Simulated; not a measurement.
# Barriers and T(E) in SiC/MoS2/Cd, part 5 of 5

Aim: where the metal's Fermi level sits in the semiconductor's gap in SiC/MoS2/Cd, and what the stack passes. The semiconductor is SiC zinc blende(111), undoped, with its far face capped by hydrogen, and the metal is Cd hcp(0001), with MoS2 3R layers between them (two layers in the relaxed core). After relaxation the nearest pair at the metal is Cd–S at 2.92 Å, along the normal. The common net has a side of 3.097 Å, which strains the semiconductor by +0.0 %, the layer between by -2.3 % and the metal by +2.2 %, against typed lattice constants near PBE's. The first steps treat the bulk crystals alone.

PBE+D3(BJ) DFT, plane waves, PAW files (the session's first sound run).

So far, transmission at the Fermi level (a spin, zone mean): step 5 (T(E) from the semiconductor into the metal, atomic planes …) 6.8e-4; step 6 (33 atoms, atomic planes in the barrier 6, gap between the …) 4.1e-6. Also channels of the lower lead: step 5 0.0278.

### 9. The first cell with another functional, cutoff 500 eV

This step: r2SCAN DFT, plane waves, PAW files; ballistic transmission by layer matching between semi-infinite leads.

System of this step: SiC/MoS2/Cd. The cell holds 30 atoms: 7 C, 7 Si, 2 S, 1 Mo, 12 Cd and 1 H. Its edges and angles: a = 3.097 Å, b = 3.097 Å, c = 67.147 Å, α = 90.0°, β = 90.0°, γ = 120.0°. Regions: left electrode, 14 atoms (7 C and 7 Si); barrier, 3 atoms (2 S and 1 Mo); right electrode, 12 atoms (12 Cd). Vacuum lies along c.

r2SCAN opens the gap somewhat, so the first cell is run again with it to see how the barriers share the change.

File input.yaml:

```yaml
crystal:
  lattice:
    - [3.097, 0.0, 0.0]
    - [-1.5485, 2.6820806755, 0.0]
    - [0.0, 0.0, 67.1474810537]
  atoms:
    - { symbol: C, position: [0.66666667, 0.33333333, 0.1206299905] }
    - { symbol: Si, position: [0.0, 0.0, 0.1299025413] }
    - { symbol: C, position: [0.0, 0.0, 0.1579710229] }
    - { symbol: Si, position: [0.33333333, 0.66666667, 0.1672435737] }
    - { symbol: C, position: [0.33333333, 0.66666667, 0.1953120553] }
    - { symbol: Si, position: [0.66666667, 0.33333333, 0.2045846061] }
    - { symbol: C, position: [0.66666667, 0.33333333, 0.2326530877] }
    - { symbol: Si, position: [0.0, 0.0, 0.2419256386] }
    - { symbol: C, position: [0.0, 0.0, 0.2699941202] }
    - { symbol: Si, position: [0.33333333, 0.66666667, 0.279266671] }
    - { symbol: C, position: [0.33333333, 0.66666667, 0.3073351526] }
    - { symbol: Si, position: [0.66666667, 0.33333333, 0.3166077034] }
    - { symbol: C, position: [0.66666667, 0.33333333, 0.3450498642] }
    - { symbol: Si, position: [0.0, 0.0, 0.3535927061] }
    - { symbol: S, position: [0.0, 0.0, 0.386727105] }
    - { symbol: Mo, position: [0.66666667, 0.33333333, 0.411403959] }
    - { symbol: S, position: [0.0, 0.0, 0.43506214] }
    - { symbol: Cd, position: [0.0, 0.0, 0.4785393583] }
    - { symbol: Cd, position: [0.66666667, 0.33333333, 0.5179134346] }
    - { symbol: Cd, position: [0.0, 0.0, 0.5557694544] }
    - { symbol: Cd, position: [0.66666667, 0.33333333, 0.5935452773] }
    - { symbol: Cd, position: [0.0, 0.0, 0.6313211001] }
    - { symbol: Cd, position: [0.66666667, 0.33333333, 0.669096923] }
    - { symbol: Cd, position: [0.0, 0.0, 0.7068727458] }
    - { symbol: Cd, position: [0.66666667, 0.33333333, 0.7446485687] }
    - { symbol: Cd, position: [0.0, 0.0, 0.7824243915] }
    - { symbol: Cd, position: [0.66666667, 0.33333333, 0.8202002144] }
    - { symbol: Cd, position: [0.0, 0.0, 0.8579760372] }
    - { symbol: Cd, position: [0.66666667, 0.33333333, 0.8957518601] }
    - { symbol: H, position: [0.66666667, 0.33333333, 0.1042481399] }
kpoints:
  mp_grid: { grid: [12, 12, 1] }
scf:
  occupations: { method: fermi_dirac, width: 0.1 }
  max_iter: 150
hamiltonian:
  xc: r2scan
efield:
  axis: 3
  dipole_correction: true
output:
  transmission:
    kmesh: [18, 18]
    e_range: [-2.5, 2.5]
    de: 0.05
    leads: [[5, 7], [23, 25]]
  dos: { projected: true, e_range: [-6, 5], de: 0.05 }
  write_potential: true
  write_density: true
  volumetric_format: npy
```

Launch:

```bash
> dft run input.yaml --threads 4 --pin off --max-ram 16384MiB --backend cpu --events-out ev --progress --plain --runs-dir out
```

Numbers of over 12 decimals in the logs are rounded to 6 here.

Output:

```text
[...]
Crystal: 30 atoms, lattice volume = 557.754 Å³
Basis set: ecut = 500 eV, 14225 PW (Γ), exchange–correlation on 96×96×2000 points (64 copies of the dense FFT grid, shifted against one another)
Bands: 194, of which v1, the nominal top of the filled ones, is band 162 counted from 1 (161 counted from 0)
Symmetry: 6 space group operations
[...]
k-points: 19 of 144 (time reversal used)
[...]
SCF iter   1: F=—  HF=-112253.927064 eV  |F-HF|=—  |Δ(HF+E_count)|=         —  Δρ=1.03e-2  dr2=1.02e2  dr2_τ=1.44e0  ethr=1.77e-3  p=-0.047 e·Å  D=-1.53e-2 V/Å  ΔV_dip=1.03 eV  dr2_dipole=9.02e1  V_vac-E_F(+/−)=3.64/2.64 eV  ⟨swp⟩=7.3  Hψ=15585  notcnv=0  defer=116
[...]
SCF iter  15: F=-112253.827435 eV  HF=-112253.827436 eV  |F-HF|=5.41e-8  |Δ(HF+E_count)|=   2.17e-8  Δρ=1.33e-6  dr2=6.37e-8  dr2_τ=2.24e-10  ethr=3.10e-11  p=-0.064 e·Å  D=-2.09e-2 V/Å  ΔV_dip=1.40 eV  dr2_dipole=8.06e-12  V_vac-E_F(+/−)=4.01/2.63 eV  ⟨swp⟩=12.5  Hψ=14775  notcnv=0
[...]
SCF 1 converged in 15 iterations: F = -112253.827435 eV  dr2 = 6.37e-8
[...]
transmission: 179 of 1776 steps passed
transmission: 363 of 1776 steps passed
[...]
transmission: 1776 of 1776 steps passed
[...]
SCF converged after 15 iterations
Free energy (F): -112253.827435 eV
[...]
Internal energy: -112253.605062 eV  (E = F + TS)
E sigma→0 (E₀):  -112253.716249 eV
Entropy (-TS):   -0.222373 eV (-7.412 meV/atom)
Fermi energy:    10.405626 eV
Dipole field:    D = -0.020874 V/Å  (p = -0.064340 e·Å, saw-weighted, corrected)
Work function:   Φ+ = 4.0059 eV (in doubt: plateau slope 2.0e-1 eV/Å)   Φ− = 2.6289 eV
[...]
--- Band table (eV; the first three rows and the last of 19) ---
  k-point 0: bands = [... 158 lower, 8.3718, 8.6652, 8.6652, 8.9975, 10.0926, 11.0765, 11.0765, 11.2823, ... 28 higher]
  k-point 1: bands = [... 158 lower, 8.2253, 8.2931, 8.5848, 9.0914, 10.2239, 10.8701, 11.0896, 11.3928, ... 28 higher]
  k-point 2: bands = [... 158 lower, 8.0335, 8.3492, 8.6457, 9.3923, 10.3998, 10.7019, 11.0170, 11.5288, ... 28 higher]
  k-point 18: bands = [... 158 lower, 10.2921, 10.4593, 10.4652, 10.5446, 10.6307, 10.7044, 10.8883, 10.9392, ... 28 higher]
--- Transmission ---
  basis      : 85 plane waves across, 48 finite elements along
  points     : 37, standing for a mesh of 18 x 18
[...]
channels       : 9.259259e-3 a spin
[...]
slowest decay  : 0.0250 /Å at (0.4444, 0.0000)
[...]
channels       : 8.734568e-1 a spin
[...]
slowest decay  : 0.0027 /Å at (0.1667, 0.1667)
  junction   : crystal 0 to crystal 1, 16.88 to 42.96 Å
    transmission   : 3.905728e-4 a spin
[...]
```

The job ended after 2.4 min (4 threads of Intel Xeon 6975P-C (Granite Rapids), shared host; peak memory 5.5 GiB; 9.5 min of CPU time).

This step gave:

| Property | Result |
| --- | --- |
| free energy | -112253.8274 eV |
| Fermi energy | 10.41 eV |
| transmission at the Fermi level (a spin, zone mean) | 3.91e-4 |
| channels of the lower lead | 0.009259 |
| channels of the upper lead | 0.8735 |
| potential step in the lower lead | 136.9 meV |
| potential step in the upper lead | 7.4 meV |

One spin. Table of transmission, zone mean by energy, zero at the Fermi level:

energy (eV), transmission, zone mean and a bar:
```
   -2.400      0.010 #
   -2.200      0.001 
   -2.000      0.000 
   -1.800      0.000 
   -1.600      0.000 
   -1.400      0.000 
   -1.200      0.000 
   -1.000      0.000 
   -0.800      0.000 
   -0.600      0.000 
   -0.400      0.000 
   -0.200      0.000 
    0.000      0.000 
    0.200      0.004 
    0.400      0.011 #
    0.600      0.039 ####
    0.800      0.034 ###
    1.000      0.025 ##
    1.200      0.079 ########
    1.400      0.106 ##########
    1.600      0.179 #################
    1.800      0.150 ##############
    2.000      0.172 ################
    2.200      0.288 ###########################
    2.250      0.314 ##############################
    2.400      0.217 #####################
```

One spin. The open channels, zone mean by energy, zero at the Fermi level:

```csv
energy (eV),lower lead,upper lead
-2.50,0.583,0.944
-2.35,0.435,0.926
-2.25,0.380,0.907
-2.10,0.269,0.907
-1.95,0.157,0.981
-1.80,0.00309,0.963
-1.70,0,0.870
-1.55,0,0.870
-1.40,0,0.873
-1.30,0,0.873
-1.15,0,0.892
-1.00,0,0.781
-0.90,0,0.812
-0.75,0,0.849
-0.60,0,0.830
-0.45,0,0.830
-0.35,0,0.873
-0.20,0,0.799
-0.05,0.00926,0.910
0.00,0.00926,0.873
0.05,0.0278,0.818
0.20,0.0648,0.948
0.35,0.0648,1.08
0.45,0.120,1.03
0.60,0.139,1.16
0.75,0.176,1.12
0.90,0.213,1.32
1.00,0.231,1.32
1.15,0.306,1.39
1.30,0.343,1.41
1.40,0.343,1.39
1.55,0.398,1.43
1.70,0.472,1.47
1.80,0.528,1.50
1.95,0.528,1.50
2.10,0.602,1.58
2.25,0.639,1.56
2.35,0.676,1.56
2.50,0.769,1.61
```

Transmission over k1 and k2. At 0.0000 eV from the Fermi level.

Ten even steps from '0' (0.00 × 1e-2) to '9' (4.22 × 1e-2):
```
000000000000000000
000000000000000000
000000000000000000
000000000000000000
000000000000000000
000000000000000000
000000000000000000
000000000000000000
900000000000000000
000000000000000000
000000000000000000
000000000000000000
000000000000000000
000000000000000000
000000000000000000
000000000000000000
000000000000000000
900000000900000000
```
Columns: k1 (b1) from -0.5 to 0.444; rows upwards: k2 (b2) from -0.5 to 0.444.

Projected DOS an atom over height of the atomic layer and energy from the Fermi level. Layers: H C Si C Si C Si C Si C Si C Si C Si S Mo S Cd Cd Cd Cd Cd Cd Cd Cd Cd Cd Cd Cd; projections on atoms miss part of the total, and the computed bands can run out at the top of the range; a column is the mean of 2 neighbouring layers, the last of those left over.

Ten even steps from '_' (0.00 states/eV) to '@' (1.23 states/eV), each cell a mean:
```
..::....::::::..______________
..::::::::::::::______________
..::::::::..--==..____________
......::::..::::..____________
..............::::____________
____......__..::**____________
__________....::##..........__
______________..@@............
______________--@@............
______________::==............
______________..==____________
________________..____________
__________________......__....
________________..............
....::....______==............
::::----::..__..**............
::==--------....**..........::
::====--====::::##............
::++--======----**............
::==--==--======**............
::--==========--##............
::::--::::--==--++............
```
Columns: height of the atomic layer (Å) from 7.55 to 58.9 (not evenly spaced); rows upwards: energy from the Fermi level (eV) from -6 to 5.

The semiconductor's channels close between -1.80 and -0.10 eV. In the worse lead the potential repeats within 137 meV, which the program flags as too much for a lead, so a field runs through the lead, as a polar stacking gives, or the lead is short. At one or more of this run's solves the program warned of density in the dipole ramp over its bound, where dipole, forces and levels can be off.

### 10. The same cell, other settings

This step: PBE DFT, plane waves, PAW files; ballistic transmission by layer matching between semi-infinite leads; changed: kpoints.mp_grid.kspacing = 0.3.

The setting was drawn as a possible misstep, on purpose. Where the input is shown as a difference, that is against the step before, not the twin.

Edit input.yaml of step 9 so:

```diff
@@ -37,3 +37,3 @@
 kpoints:
-  mp_grid: { grid: [12, 12, 1] }
+  mp_grid: { grid: [12, 12, 1], kspacing: 0.3 }
 scf:
@@ -42,3 +42,3 @@
 hamiltonian:
-  xc: r2scan
+  xc: pbe
 efield:
```

Output:

```text
Error: invalid value for `kpoints.mp_grid.kspacing`: mutually exclusive with `grid` — set one or the other
```

The job ended after 0.05 s (4 threads; peak memory 0.11 GiB).

The program refused the input before any cycle.

The program's message: “Error: invalid value for `kpoints.mp_grid.kspacing`: mutually exclusive with `grid` — set one or the other”

The change that led to it: kpoints.mp_grid.kspacing = 0.3.

### 11. Summary of results

- valence edge of the semiconductor lead against the Fermi level, 3 planes: -1.45 eV
- conduction edge of the semiconductor lead against the Fermi level, 3 planes: -0.10 eV
- valence edge of the semiconductor lead against the Fermi level, 6 planes: -1.45 eV
- conduction edge of the semiconductor lead against the Fermi level, 6 planes: -0.10 eV
- valence edge of the semiconductor lead against the Fermi level, 9 planes: -1.45 eV
- conduction edge of the semiconductor lead against the Fermi level, 9 planes: -0.10 eV
- valence edge of the semiconductor lead against the Fermi level, r2SCAN: -1.80 eV
- conduction edge of the semiconductor lead against the Fermi level, r2SCAN: -0.10 eV

The metal's Fermi level lies at the conduction edge of the semiconductor (edges at -1.45 and -0.10 eV), so no Schottky barrier is left for electrons in the semiconductor, and the layer between limits the current. The edges are read from the typed mesh and energy grid, to 0.05 eV at best; the semiconductor's potential still steps by 135 meV a period, so they depend on where the lead is cut. Adding 6 atomic planes to the layer under the metal moves the conduction edge by +0.00 eV, about one grid step or less. r2SCAN moves the edges to -1.80 and -0.10 eV, 1.70 eV apart on the grid against 1.35 eV. The semiconductor is undoped and only a few nanometres thick, with its far face capped by hydrogen. A semilocal functional narrows gaps, and the two barriers add up to the gap, so their sum is too small. No spin-orbit coupling, phonons, disorder or image charges enter; the interfaces are ordered, one cell wide and lattice-matched by strain. Semilocal gaps are too small, which can bring a band edge of the barrier nearer to the Fermi level than it is.

[Logs are printed without paths, hosts, clocks, repeated set-up lines and the standing remarks that a program may print on its own settings, such as how far it seeks lower states.]

[Hosts, paths, dates, database ids (printed as entryN), source tags and the programs' standing remarks are cut or masked in the printed files.]
